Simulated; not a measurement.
# The 1T-ZrS2 bilayer (AA) between two gates, part 2 of 3

Aim: charge, voltage and capacitance of the 1T-ZrS2 bilayer (AA) in a field-effect set-up.

Plane-wave DFT, PBE-D3(BJ), built-in PAW.

So far. Step 2 (Relaxing the slab): The lattice constant a goes from 3.680 to 3.641 Å.

## 3. Gated layer, added electrons 0

The slab is cut off from its images along the normal. A charged sheet stands for each gate, the layer takes the opposite charge, and a barrier ahead of the sheet keeps electrons from leaking to it. The uncharged case sets the zero; a dense mesh is needed because few carriers fill a small part of the zone.

The cell differs from the one that the last finished run ended in (c 42.403 → 47.969 Å).

File input.yaml:

```yaml
crystal:
  lattice:
    - [3.6409120185, 0.0, 0.0]
    - [-1.8204560092, 3.1531223009, 0.0]
    - [0.0, 0.0, 47.9686916832]
  atoms:
    - { symbol: S, position: [0.6666666667, 0.3333333333, 0.4096421918] }
    - { symbol: Zr, position: [0.0, 0.0, 0.4401167053] }
    - { symbol: S, position: [0.3333333333, 0.6666666667, 0.4705340225] }
    - { symbol: S, position: [0.6666666667, 0.3333333333, 0.5294659775] }
    - { symbol: Zr, position: [0.0, 0.0, 0.5598832947] }
    - { symbol: S, position: [0.3333333333, 0.6666666667, 0.5903578082] }
  periodic: [true, true, false]
  symmetry: { detect: true }
kpoints:
  mp_grid: { grid: [48, 48, 1] }
  band_path:
    path: [[0, 0, 0], [0.5, 0, 0], [0.33333333, 0.33333333, 0], [0, 0, 0]]
    npoints: 16
hamiltonian:
  xc: pbe
  dispersion: d3bj
scf:
  occupations: { method: fermi_dirac, width: 0.02585 }
  convergence: { dr2_threshold: 1.0e-10 }
output:
  forces: true
  eigenvalues: true
  dos: { projected: true, e_range: [-3, 3], de: 0.01 }
  write_potential: true
  write_density: true
  volumetric_format: npy
  elf: true
external_charges:
  - { charge: 0, barrier: 10, axis: 3, height: 31.819, sigma: 0.25 }
  - { charge: 0, barrier: 10, axis: 3, height: 16.15, sigma: 0.25 }
```

Run with:

```
dft run input.yaml --threads 8 --pin off --max-ram 12288MiB --backend cpu --events-out ev --progress --plain --runs-dir out
```

Numbers of over 12 decimals in the logs are rounded to 6 here.

The log of the run:

```text
[...]
Crystal: 6 atoms, lattice volume = 550.692 Å³
Basis set: ecut = 420 eV, 10625 PW (Γ), exchange–correlation on 50×50×648 points (8 copies of the dense FFT grid, shifted against one another)
Bands: 30, of which v1, the nominal top of the filled ones, is band 24 counted from 1 (23 counted from 0)
Symmetry: 6 space group operations
k-points: 217 of 2304 (time reversal used)
[...]
SCF iter   1: F=—  HF=-11987.026273 eV  |F-HF|=—  |Δ(HF+E_count)|=         —  Δρ=9.26e-4  dr2=3.14e-2  ethr=1.77e-3  ⟨swp⟩=13.6  Hψ=50701  notcnv=0
[...]
SCF iter  12: F=-11987.025900 eV  HF=-11987.025900 eV  |F-HF|=3.27e-11  |Δ(HF+E_count)|=  1.02e-10  Δρ=5.55e-8  dr2=5.85e-11  ethr=1.00e-12  ⟨swp⟩=18.1  Hψ=62266  notcnv=0
SCF 1 converged in 12 iterations: F = -11987.025900 eV  dr2 = 5.85e-11
[...]
NSCF: frozen V_eff on 49 k-points
WARN: The output density's exchange-correlation potential varies sharply where the density is thin. Do not read a vacuum level from v_tot or v_xc, or from such a field of the output density. On a cell that repeats whose density bears no net charge and no dipole along the vacuum's axis use v_es (v_loc + v_h of the components); under efield.dipole_correction with no amplitude use v_es + v_field, which holds any externa [...]
SCF converged after 12 iterations
Free energy (F): -11987.025900 eV
[...]
Internal energy: -11987.025900 eV  (E = F + TS)
E sigma→0 (E₀):  -11987.025900 eV
Fermi energy:    -5.874034 eV
[...]
--- Forces (eV/Å), atoms and charges each counted from 1 ---
  atom   1  S      0.00000000     0.00000000     0.00439290
  atom   2  Zr     0.00000000    -0.00000000     0.00316110
  atom   3  S      0.00000000    -0.00000000    -0.00100490
  atom   4  S      0.00000000     0.00000000     0.00100387
  atom   5  Zr     0.00000000     0.00000000    -0.00316253
  atom   6  S      0.00000000    -0.00000000    -0.00438458
  external charge   1     0.00000000     0.00000000     0.00383674
  external charge   2     0.00000000     0.00000000    -0.00384044
  max |Σ_I F_I| component, the external charges' with the atoms': 2.16e-6 eV/Å
--- Band table (eV; the first three rows and the last of 217) ---
  k-point 0: bands = [... 20 lower, -6.4606, -6.4606, -6.3639, -6.3639, -4.7202, -4.7202, -4.6956, -4.6956, ... 2 higher]
  k-point 1: bands = [... 20 lower, -6.4922, -6.4764, -6.3980, -6.3783, -4.7125, -4.7027, -4.6864, -4.6770, ... 2 higher]
  k-point 2: bands = [... 20 lower, -6.5712, -6.5213, -6.4939, -6.4196, -4.6936, -4.6641, -4.6518, -4.6241, ... 2 higher]
  k-point 216: bands = [... 20 lower, -8.1796, -8.1619, -8.1619, -7.8248, -3.9694, -3.9058, -3.3291, -3.3291, ... 2 higher]
```

It took 86 s on 8 threads of Arm Neoverse V1, shared host; peak memory 3 GiB.

Numbers from this step:

```
gap on the k-mesh                                                                   : 1.011 eV
gap along the path                                                                  : 1.011 eV
smallest direct gap along the path                                                  : 1.644 eV
gap, the smaller of path and mesh                                                   : 1.011 eV
potential beyond the upper barrier and gate, less the barrier, from the Fermi level : 5.874 eV
```

Running mean over a fixed 2.5 Å (it still follows the layers) of the planar mean; beyond a gate it holds the 10 eV model barrier. The electron's electrostatic potential energy less the Fermi level by z:

| z (Å) | electron's electrostatic potential energy less the Fermi level (eV) |
| --- | --- |
| 4 | 15.9 |
| 5 | 15.9 |
| 6 | 15.9 |
| 7 | 15.9 |
| 8 | 15.9 |
| 9 | 15.9 |
| 10 | 15.9 |
| 11 | 15.9 |
| 12 | 15.9 |
| 13 | 15.9 |
| 14 | 15.9 |
| 15 | 15.2 |
| 16 | 11.5 |
| 17 | 7.46 |
| 18 | 4.51 |
| 19 | 0.116 |
| 20 | -6.17 |
| 21 | -8.80 |
| 22 | -7.52 |
| 23 | -1.16 |
| 24 | 1.29 |
| 25 | -1.30 |
| 26 | -7.67 |
| 27 | -8.79 |
| 28 | -5.96 |
| 29 | 0.264 |
| 30 | 4.62 |
| 31 | 7.59 |
| 32 | 11.6 |
| 33 | 15.3 |
| 34 | 15.9 |
| 35 | 15.9 |
| 36 | 15.9 |
| 37 | 15.9 |
| 38 | 15.9 |
| 39 | 15.9 |
| 40 | 15.9 |
| 41 | 15.9 |
| 42 | 15.9 |
| 43 | 15.9 |
| 44 | 15.9 |

The density of states has structure finer than the step of the table below, so its rows give means over 0.1 eV, whole bins alone (the curve runs from -3 to 1.9 eV). Peaks (eV: height): -2.94: 17.6, -2.83: 13.8, -2.59: 12.5, -2.35: 8.91, -1.87: 8.74, -1.42: 9.17, -0.67: 9.81.

The density of states by energy, zero at the Fermi level of the run, which the smearing sets inside the gap; means over each step:

| energy (eV) | density of states (states/eV a cell) |
| --- | --- |
| -2.9 | 12.0 |
| -2.8 | 10.3 |
| -2.7 | 6.76 |
| -2.6 | 10.1 |
| -2.5 | 9.52 |
| -2.4 | 4.59 |
| -2.3 | 5.26 |
| -2.2 | 2.75 |
| -2.1 | 2.80 |
| -2.0 | 4.86 |
| -1.9 | 6.37 |
| -1.8 | 6.01 |
| -1.7 | 5.89 |
| -1.6 | 7.13 |
| -1.5 | 6.51 |
| -1.4 | 7.33 |
| -1.3 | 4.91 |
| -1.2 | 4.28 |
| -1.1 | 4.90 |
| -1.0 | 2.21 |
| -0.9 | 2.14 |
| -0.8 | 2.23 |
| -0.7 | 4.19 |
| -0.6 | 0.533 |
| -0.5 | 0.181 |
| -0.4 | 0 |
| -0.3 | 0 |
| -0.2 | 0 |
| -0.1 | 0 |
| 0.0 | 0 |
| 0.1 | 0 |
| 0.2 | 0 |
| 0.3 | 0 |
| 0.4 | 0 |
| 0.5 | 0.267 |
| 0.6 | 1.38 |
| 0.7 | 2.37 |
| 0.8 | 2.59 |
| 0.9 | 2.80 |
| 1.0 | 3.04 |
| 1.1 | 3.37 |
| 1.2 | 5.27 |
| 1.3 | 5.04 |
| 1.4 | 4.36 |
| 1.5 | 4.36 |
| 1.6 | 3.50 |
| 1.7 | 3.35 |
| 1.8 | 3.21 |

Projected DOS per atom over height of the atomic layer and energy from the Fermi level. Layers: S Zr S S Zr S from below.

Ten even steps from '0' (0.00 states/eV) to '9' (2.11 states/eV), each cell a mean:
```
050050
070070
191191
070070
040040
030030
000000
000000
000000
000000
000000
202202
202202
404404
616616
716617
616616
514415
313313
636636
747747
999999
```
Columns: height of the atomic layer (Å) from 19.6 to 28.3 (not evenly spaced); rows upwards: energy from the Fermi level (eV) from -2.98 to 1.87.

The electronic bands at the labelled points (eV, zero at the Fermi level of the run, which the smearing sets inside the gap):

| point | band 21 | band 22 | band 23 | band 24 | band 25 | band 26 | band 27 | band 28 |
| --- | --- | --- | --- | --- | --- | --- | --- | --- |
| Γ | -0.59 | -0.59 | -0.49 | -0.49 | 1.15 | 1.15 | 1.18 | 1.18 |
| halfway | -1.46 | -1.32 | -1.19 | -0.84 | 0.94 | 0.98 | 2.33 | 2.37 |
| M | -2.02 | -1.55 | -1.40 | -1.37 | 0.52 | 0.62 | 2.94 | 2.95 |
| halfway | -2.48 | -2.22 | -1.88 | -1.63 | 1.22 | 1.37 | 2.84 | 2.85 |
| K | -2.31 | -2.29 | -2.29 | -1.95 | 1.90 | 1.97 | 2.54 | 2.54 |
| halfway | -2.08 | -2.06 | -1.11 | -1.00 | 1.50 | 1.61 | 1.78 | 1.95 |
| Γ | -0.59 | -0.59 | -0.49 | -0.49 | 1.15 | 1.15 | 1.18 | 1.18 |

ELF in the ca plane at fractional y = 0.000, with atoms of Zr within 0.2 Å of it. It is the smooth field of the valence electrons, not physical close to the nuclei.

Values, 6 rows by 16 columns, each cell a mean:
```
0.00 0.00 0.00 0.00 0.00 0.00 0.05 0.11 0.60 0.62 0.11 0.04 0.06 0.17 0.66 0.50
0.00 0.00 0.00 0.00 0.00 0.03 0.28 0.54 0.30 0.30 0.52 0.18 0.28 0.48 0.31 0.31
0.00 0.00 0.00 0.00 0.00 0.09 0.54 0.78 0.43 0.40 0.77 0.32 0.46 0.76 0.30 0.55
0.00 0.00 0.00 0.00 0.00 0.07 0.49 0.75 0.36 0.33 0.74 0.29 0.43 0.72 0.24 0.47
0.00 0.00 0.00 0.00 0.00 0.01 0.18 0.38 0.40 0.42 0.36 0.12 0.20 0.33 0.49 0.34
0.00 0.00 0.00 0.00 0.00 0.00 0.03 0.07 0.58 0.59 0.08 0.02 0.04 0.16 0.56 0.53
```
Columns run along c (16.0 Å, from fractional 0.26 to 0.59 of the cell), rows up along a (3.6 Å). Atoms in or near the plane, at fractional coordinates: Zr at (0.44, 0.00), Zr at (0.56, 0.00).

Valence density in the ca plane at fractional y = 0.000, with atoms of Zr within 0.2 Å of it. It is the smooth field of the valence electrons, not physical close to the nuclei.

Ten steps, logarithmic in the rise over the least value, from '0' (0.0 e/Å³) to '9' (3.9 e/Å³), each cell a mean:
```
00000000000000000011237999953210001124799985
00000000000000000012335898743221011234689864
00000000000000000123344565444321112344456544
00000000000000000124444433444432123444433344
00000000000000000134554333445442223455433345
00000000000000000134554333445432123455433344
00000000000000000123444444444432112344444444
00000000000000000012334677643321112234577754
00000000000000000011236999853211001224799974
00000000000000000001237999963110001124899985
```
Columns run along c (16.0 Å, from fractional 0.26 to 0.59 of the cell), rows up along a (3.6 Å). Atoms in or near the plane, at fractional coordinates: Zr at (0.44, 0.00), Zr at (0.56, 0.00).

Electrostatic potential energy in the ca plane at fractional y = 0.000, with atoms of Zr within 0.2 Å of it. With pseudopotentials it is smooth inside the atoms' cores, unlike the true potential.

Ten even steps from '0' (-70 eV) to '9' (10 eV), each cell a mean:
```
99999999999988888888874000267888888887400036
99999999999988888888876422577888888887632257
99999999999988888888887666778888888887766677
99999999999988888888877777777888888887777778
99999999999988888888778888887788888877888887
99999999999988888888778888887888888877887887
99999999999988888888887777778888888887777777
99999999999988888888877544678888888887654467
99999999999988888888875200367888888887510146
99999999999988888888874000157888888876300026
```
Columns run along c (16.0 Å, from fractional 0.26 to 0.59 of the cell; values clipped at the 3rd and 97th percentile), rows up along a (3.6 Å). Atoms in or near the plane, at fractional coordinates: Zr at (0.44, 0.00), Zr at (0.56, 0.00).

The gap, the smaller of path and mesh, is 1.011 eV.

## 4. Gated layer, added electrons 0.5×10¹³ per cm²

input.yaml, the sections that differ from step 3:

```yaml
total_charge: -0.00574
kpoints:
  mp_grid: { grid: [48, 48, 1] }
output:
  forces: true
  eigenvalues: true
  write_potential: true
  write_density: true
  volumetric_format: npy
external_charges:
  - { charge: 0, barrier: 10, axis: 3, height: 31.819, sigma: 0.25 }
  - { charge: 0.00287, axis: 3, height: 33.319, sigma: 0.5 }
  - { charge: 0, barrier: 10, axis: 3, height: 16.15, sigma: 0.25 }
  - { charge: 0.00287, axis: 3, height: 14.65, sigma: 0.5 }
# crystal, hamiltonian, scf: as in step 3
```

The log of the run:

```text
[...]
Crystal: 6 atoms, lattice volume = 550.692 Å³
Basis set: ecut = 420 eV, 10625 PW (Γ), exchange–correlation on 50×50×648 points (8 copies of the dense FFT grid, shifted against one another)
Bands: 31, of which v1, the nominal top of the filled ones, is band 24 counted from 1 (23 counted from 0)
Symmetry: 6 space group operations
k-points: 217 of 2304 (time reversal used)
[...]
SCF iter   1: F=—  HF=-11988.671148 eV  |F-HF|=—  |Δ(HF+E_count)|=         —  Δρ=2.51e-2  dr2=5.51e0  ethr=3.10e-3  ⟨swp⟩=15.3  Hψ=56631  notcnv=0  defer=1
[...]
SCF iter  18: F=-11987.056514 eV  HF=-11987.056514 eV  |F-HF|=5.22e-10  |Δ(HF+E_count)|=   1.85e-9  Δρ=2.41e-8  dr2=3.61e-12  ethr=1.00e-12  ⟨swp⟩=23.3  Hψ=54663  notcnv=0
SCF 1 converged in 18 iterations: F = -11987.056514 eV  dr2 = 3.61e-12
[...]
SCF converged after 18 iterations
Free energy (F): -11987.056514 eV
[...]
Internal energy: -11987.055965 eV  (E = F + TS)
E sigma→0 (E₀):  -11987.056239 eV
Entropy (-TS):   -0.000550 eV (-0.092 meV/atom)
Fermi energy:    -5.208300 eV
[...]
--- Forces (eV/Å), atoms and charges each counted from 1 ---
  atom   1  S      0.00000000    -0.00000000    -0.00402619
  atom   2  Zr    -0.00000000    -0.00000000     0.01256941
  atom   3  S      0.00000000    -0.00000000    -0.00190094
  atom   4  S     -0.00000000     0.00000000     0.00190110
  atom   5  Zr    -0.00000000     0.00000000    -0.01256930
  atom   6  S     -0.00000000     0.00000000     0.00402963
  external charge   1     0.00000000     0.00000000     0.00394592
  external charge   2     0.00000000     0.00000000    -0.00006487
  external charge   3     0.00000000     0.00000000    -0.00394971
  external charge   4     0.00000000     0.00000000     0.00006487
  max |Σ_I F_I| component, the external charges' with the atoms': 7.20e-8 eV/Å
--- Band table (eV; the first three rows and the last of 217) ---
  k-point 0: bands = [... 20 lower, -6.2773, -6.2773, -6.1807, -6.1807, -4.5352, -4.5352, -4.5106, -4.5106, ... 3 higher]
  k-point 1: bands = [... 20 lower, -6.3090, -6.2931, -6.2148, -6.1950, -4.5276, -4.5177, -4.5014, -4.4920, ... 3 higher]
  k-point 2: bands = [... 20 lower, -6.3885, -6.3380, -6.3107, -6.2363, -4.5086, -4.4792, -4.4669, -4.4392, ... 3 higher]
  k-point 216: bands = [... 20 lower, -7.9974, -7.9794, -7.9794, -7.6417, -3.7845, -3.7209, -3.1450, -3.1450, ... 3 higher]
```

Run time: 1.7 min. Hardware: 8 threads; peak memory 3 GiB.

Numbers from this step:

| Item | Value |
| --- | --- |
| energy at zero smearing | -11987.0562 eV |
| potential beyond the upper barrier and gate, less the barrier, from the Fermi level | 5.208 eV |

Against the uncharged case this takes +0.67 V.

## 5. Gated layer, added electrons -0.5×10¹³ per cm²

Edit input.yaml of step 4 so:

```diff
@@ -14,3 +14,3 @@
   symmetry: { detect: true }
-total_charge: -0.00574
+total_charge: 0.00574
 kpoints:
@@ -31,4 +31,4 @@
   - { charge: 0, barrier: 10, axis: 3, height: 31.819, sigma: 0.25 }
-  - { charge: 0.00287, axis: 3, height: 33.319, sigma: 0.5 }
+  - { charge: -0.00287, axis: 3, height: 33.319, sigma: 0.5 }
   - { charge: 0, barrier: 10, axis: 3, height: 16.15, sigma: 0.25 }
-  - { charge: 0.00287, axis: 3, height: 14.65, sigma: 0.5 }
+  - { charge: -0.00287, axis: 3, height: 14.65, sigma: 0.5 }
```

The log of the run:

```text
[...]
Crystal: 6 atoms, lattice volume = 550.692 Å³
Basis set: ecut = 420 eV, 10625 PW (Γ), exchange–correlation on 50×50×648 points (8 copies of the dense FFT grid, shifted against one another)
Bands: 30, of which v1, the nominal top of the filled ones, is band 24 counted from 1 (23 counted from 0)
Symmetry: 6 space group operations
k-points: 217 of 2304 (time reversal used)
[...]
--- Band table (eV; the first three rows and the last of 217) ---
  k-point 0: bands = [... 20 lower, -6.6456, -6.6456, -6.5490, -6.5490, -4.9048, -4.9048, -4.8801, -4.8801, ... 2 higher]
  k-point 1: bands = [... 20 lower, -6.6771, -6.6614, -6.5831, -6.5633, -4.8971, -4.8873, -4.8709, -4.8615, ... 2 higher]
  k-point 2: bands = [... 20 lower, -6.7555, -6.7063, -6.6789, -6.6046, -4.8781, -4.8486, -4.8364, -4.8087, ... 2 higher]
  k-point 216: bands = [... 20 lower, -8.3633, -8.3452, -8.3452, -8.0094, -4.1538, -4.0901, -3.5131, -3.5131, ... 2 higher]
[key lines of the parts left out:]
SCF converged after 16 iterations
Free energy (F): -11986.989059 eV
Fermi energy:    -6.547216 eV
```

Run time: 98 s. Hardware: 8 threads; peak memory 3 GiB.

Against the uncharged case this takes -0.67 V.

## 6. Gated layer, added electrons 2×10¹³ per cm²

Edit input.yaml of step 5 so:

```diff
@@ -14,3 +14,3 @@
   symmetry: { detect: true }
-total_charge: 0.00574
+total_charge: -0.02296
 kpoints:
@@ -31,4 +31,4 @@
   - { charge: 0, barrier: 10, axis: 3, height: 31.819, sigma: 0.25 }
-  - { charge: -0.00287, axis: 3, height: 33.319, sigma: 0.5 }
+  - { charge: 0.01148, axis: 3, height: 33.319, sigma: 0.5 }
   - { charge: 0, barrier: 10, axis: 3, height: 16.15, sigma: 0.25 }
-  - { charge: -0.00287, axis: 3, height: 14.65, sigma: 0.5 }
+  - { charge: 0.01148, axis: 3, height: 14.65, sigma: 0.5 }
```

The log of the run:

```text
[...]
Crystal: 6 atoms, lattice volume = 550.692 Å³
Basis set: ecut = 420 eV, 10625 PW (Γ), exchange–correlation on 50×50×648 points (8 copies of the dense FFT grid, shifted against one another)
Bands: 31, of which v1, the nominal top of the filled ones, is band 24 counted from 1 (23 counted from 0)
Symmetry: 6 space group operations
k-points: 217 of 2304 (time reversal used)
[...]
--- Band table (eV; the first three rows and the last of 217) ---
  k-point 0: bands = [... 20 lower, -5.7286, -5.7286, -5.6319, -5.6319, -3.9812, -3.9812, -3.9565, -3.9565, ... 3 higher]
  k-point 1: bands = [... 20 lower, -5.7604, -5.7443, -5.6660, -5.6462, -3.9736, -3.9638, -3.9475, -3.9380, ... 3 higher]
  k-point 2: bands = [... 20 lower, -5.8413, -5.7891, -5.7619, -5.6874, -3.9548, -3.9254, -3.9130, -3.8853, ... 3 higher]
  k-point 216: bands = [... 20 lower, -7.4517, -7.4326, -7.4326, -7.0934, -3.2307, -3.1670, -2.5936, -2.5936, ... 3 higher]
[key lines of the parts left out:]
SCF converged after 14 iterations
Free energy (F): -11987.141573 eV
Fermi energy:    -4.615137 eV
```

The job ended after 93 s (8 threads; peak memory 3 GiB; 12 min of CPU time).

Against the uncharged case this takes +1.26 V.

## 7. Gated layer, added electrons -2×10¹³ per cm²

Edit input.yaml of step 6 so:

```diff
@@ -14,3 +14,3 @@
   symmetry: { detect: true }
-total_charge: -0.02296
+total_charge: 0.02296
 kpoints:
@@ -31,4 +31,4 @@
   - { charge: 0, barrier: 10, axis: 3, height: 31.819, sigma: 0.25 }
-  - { charge: 0.01148, axis: 3, height: 33.319, sigma: 0.5 }
+  - { charge: -0.01148, axis: 3, height: 33.319, sigma: 0.5 }
   - { charge: 0, barrier: 10, axis: 3, height: 16.15, sigma: 0.25 }
-  - { charge: 0.01148, axis: 3, height: 14.65, sigma: 0.5 }
+  - { charge: -0.01148, axis: 3, height: 14.65, sigma: 0.5 }
```

The log of the run:

```text
[...]
Crystal: 6 atoms, lattice volume = 550.692 Å³
Basis set: ecut = 420 eV, 10625 PW (Γ), exchange–correlation on 50×50×648 points (8 copies of the dense FFT grid, shifted against one another)
Bands: 30, of which v1, the nominal top of the filled ones, is band 24 counted from 1 (23 counted from 0)
Symmetry: 6 space group operations
k-points: 217 of 2304 (time reversal used)
[...]
--- Band table (eV; the first three rows and the last of 217) ---
  k-point 0: bands = [... 20 lower, -7.2011, -7.2011, -7.1044, -7.1044, -5.4589, -5.4589, -5.4342, -5.4342, ... 2 higher]
  k-point 1: bands = [... 20 lower, -7.2322, -7.2168, -7.1385, -7.1188, -5.4512, -5.4414, -5.4250, -5.4156, ... 2 higher]
  k-point 2: bands = [... 20 lower, -7.3087, -7.2617, -7.2341, -7.1600, -5.4322, -5.4026, -5.3906, -5.3627, ... 2 higher]
  k-point 216: bands = [... 20 lower, -8.9146, -8.8950, -8.8950, -8.5636, -4.7075, -4.6436, -4.0657, -4.0657, ... 2 higher]
[key lines of the parts left out:]
SCF converged after 14 iterations
Free energy (F): -11986.871499 eV
Fermi energy:    -7.161503 eV
```

Elapsed: 90 s, on 8 threads; peak memory 3 GiB.

Against the uncharged case this takes -1.29 V.

[end of part 2 of 3]

[Logs are printed without paths, hosts, clocks, repeated set-up lines and the standing remarks that a program may print on its own settings, such as how far it seeks lower states.]

[Hosts, paths, dates, database ids (printed as entryN), source tags and the programs' standing remarks are cut or masked in the printed files.]

[Maps of the electrostatic potential energy from the program leave out the sawtooth potential of an applied field or a dipole correction, so their vacuum need not be flat; planar profiles and work functions include it.]
